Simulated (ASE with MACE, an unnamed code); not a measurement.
# Adsorption of trimethylaluminium on Co(0001): energy and structure

How much energy does the adsorption of trimethylaluminium on Co(0001) release or cost?

Calculated with the unnamed code: Kohn-Sham DFT, PBE+D3(BJ), PAW (set soft_2), plane waves; cutoff 420 eV, fermi-dirac smearing of 0.1 eV, spin polarised, started with 36 parallel moments, ending at 57.8 μB in the cell (for the slabs). Every cell is relaxed with this functional.

**The cells**

The cell holds 36 atoms: 36 Co. Its edges and angles: a = 7.470 Å, b = 7.470 Å, c = 22.045 Å, α = 90.0°, β = 90.0°, γ = 60.0°. It derives from Co (Co(0001)). The starting structure: Hcp Co(0001), 3 x 3 cells, four layers (lattice constants typed as starting values near PBE's), about 15 Å of vacuum, lower atoms held. Vacuum lies along c. 18 atoms are held.

- Trimethylaluminium on Co(0001): one whole molecule of trimethylaluminium lowered over a top site, eased by MACE.

Molecules sit alone in boxes of 15 to 16 Å, at Γ at every level, with a smearing of 0.01 eV.

The input of the single point on the relaxed bare surface:

```yaml
crystal:
  lattice:
    - [7.47, 0.0, 0.0]
    - [3.735, 6.46921, 0.0]
    - [0.0, 0.0, 22.045]
  atoms:
    - { symbol: Co, position: [0.88889, 0.22222, 0.04536], spin: 1.6 }
    - { symbol: Co, position: [0.22222, 0.22222, 0.04536], spin: 1.6 }
    - { symbol: Co, position: [0.55556, 0.22222, 0.04536], spin: 1.6 }
    - { symbol: Co, position: [0.88889, 0.55556, 0.04536], spin: 1.6 }
    [... 30 atom lines left out ...]
    - { symbol: Co, position: [0.33333, 0.66667, 0.31658], spin: 1.6 }
    - { symbol: Co, position: [0.66667, 0.66667, 0.31658], spin: 1.6 }
magnetization:
  spin_polarized: true
kpoints:
  mp_grid: { grid: [3, 3, 1] }
hamiltonian:
  xc: pbe
  dispersion: d3bj
scf:
  occupations: { method: fermi_dirac, width: 0.1 }
  lower_state_search: "off"
output:
  forces: true
  populations: true
  dos:
    method: { smearing: { sigma: 0.08 } }
    de: 0.1
    projected:
      site_lists:
        Co: [Co]
        slab: [... 36 sites ...]
  eigenvalues: true
  write_density: true
  write_potential: true
  volumetric_format: npy
```

```
                          cell     formula  k-mesh  relaxation steps  gain on relaxing (eV)  free energy, PBE+D3(BJ) (eV)  moment (μB)  time of its runs on this page
                      Co(0001)        Co36   3×3×1                 3                   0.03                   -184539.930         57.8                           26 s
trimethylaluminium on Co(0001)  AlCo36H9C3   3×3×1                39                   1.56                   -185977.002         57.5                        2.5 min
            trimethylaluminium      AlH9C3   1×1×1                 5                   0.04                     -1435.052          0.0                          8.5 s
```

**Reaction energies**

Products less reactants, from the free energies above and their like at the other levels, in eV; negative values release energy:

```
                          change  PBE+D3(BJ)
adsorption of trimethylaluminium       -2.02
```

Worked for the first row at PBE+D3(BJ): (-185977.002) − (-184539.930) − (-1435.052) = -2.019 eV (from unrounded energies).

**What the relaxations did**

Bonds are pairs closer than 1.18 times the sum of covalent radii; a bond counts as made or broken only if it crosses from under that bound to over 1.3 times, or back. All concern the added atoms.

| cell | bonds to the surface at the end | nearest contact (Å) | made in DFT | broken in DFT | largest move (Å) |
| --- | --- | --- | --- | --- | --- |
| trimethylaluminium on Co(0001) | 3 C–Co and 2 Al–Co | H–Co 2.05 | 3 C–Co and 2 Al–Co | 1 Al–C | 3.30 |

**Findings**

The change releases 2.02 eV at PBE+D3(BJ). The molecule has lost 1 of its 12 bonds, so the adsorption is dissociative. Bonds broke during the DFT relaxation of trimethylaluminium on Co(0001), so its name describes the start, not the end.

Limits: These are static energies with no barriers, zero-point energy or heat. Where a gas molecule is taken up, its entropy is lost, which at room temperature and above is worth several tenths of an eV to over 1 eV a molecule and isn't counted. All slabs, the starting one too, were first eased by a machine-learned potential, and one starting arrangement a cell was relaxed; others may lie lower. Only one face is changed, and the cells carry no dipole correction. The reference for trimethylaluminium is the monomer, though the vapour holds dimers; counting from a dimer would weaken the binding by some tenths of an eV. Pairwise D3 takes no account of screening in a metal. In some runs the program notes that positions were snapped to a detected symmetry and the exchange-correlation potential is rough where the density is thin. Spin-polarised runs here had the search for other magnetic states switched off.

Measured cost of this study's runs, whether or not they are used above, on shared hosts:

| program | run | level | formula | atoms | k-mesh | cutoff | hardware | wall time |
| --- | --- | --- | --- | --- | --- | --- | --- | --- |
| unnamed code | SCF | PBE+D3(BJ), spin-polarised | Co | 36 | 3×3×1 | 420 eV | 1 × NVIDIA H100 80GB HBM3 with 5 threads of AMD EPYC 7R13 (Zen 3) | 7.4 s |
| unnamed code | relaxation of atoms | PBE+D3(BJ), spin-polarised | Co | 36 | 3×3×1 | 420 eV | 1 × NVIDIA H100 80GB HBM3 with 5 threads of AMD EPYC 7R13 (Zen 3) | 8.7 s |
| unnamed code | SCF and DOS | PBE+D3(BJ), spin-polarised | Co | 36 | 3×3×1 | 420 eV | 1 × NVIDIA H100 80GB HBM3 with 5 threads of AMD EPYC 7R13 (Zen 3) | 10 s |
| unnamed code | relaxation of atoms | PBE+D3(BJ), spin-polarised | AlCo36H9C3 | 49 | 3×3×1 | 420 eV | 1 × NVIDIA H100 80GB HBM3 with 5 threads of AMD EPYC 7R13 (Zen 3) | 2.3 min |
| unnamed code | SCF and DOS | PBE+D3(BJ), spin-polarised | AlCo36H9C3 | 49 | 3×3×1 | 420 eV | 1 × NVIDIA H100 80GB HBM3 with 5 threads of AMD EPYC 7R13 (Zen 3) | 11 s |
| unnamed code | relaxation of atoms | PBE+D3(BJ) | AlH9C3 | 13 | 1×1×1 | 420 eV | 1 × NVIDIA H100 80GB HBM3 with 5 threads of AMD EPYC 7R13 (Zen 3) | 5.2 s |
| unnamed code | SCF and DOS | PBE+D3(BJ) | AlH9C3 | 13 | 1×1×1 | 420 eV | 1 × NVIDIA H100 80GB HBM3 with 5 threads of AMD EPYC 7R13 (Zen 3) | 3.3 s |

[Logs are printed without paths, hosts, clocks, repeated set-up lines and the standing remarks that a program may print on its own settings, such as how far it seeks lower states.]

[Hosts, paths, dates, database ids (printed as entryN), source tags and the programs' standing remarks are cut or masked in the printed files.]
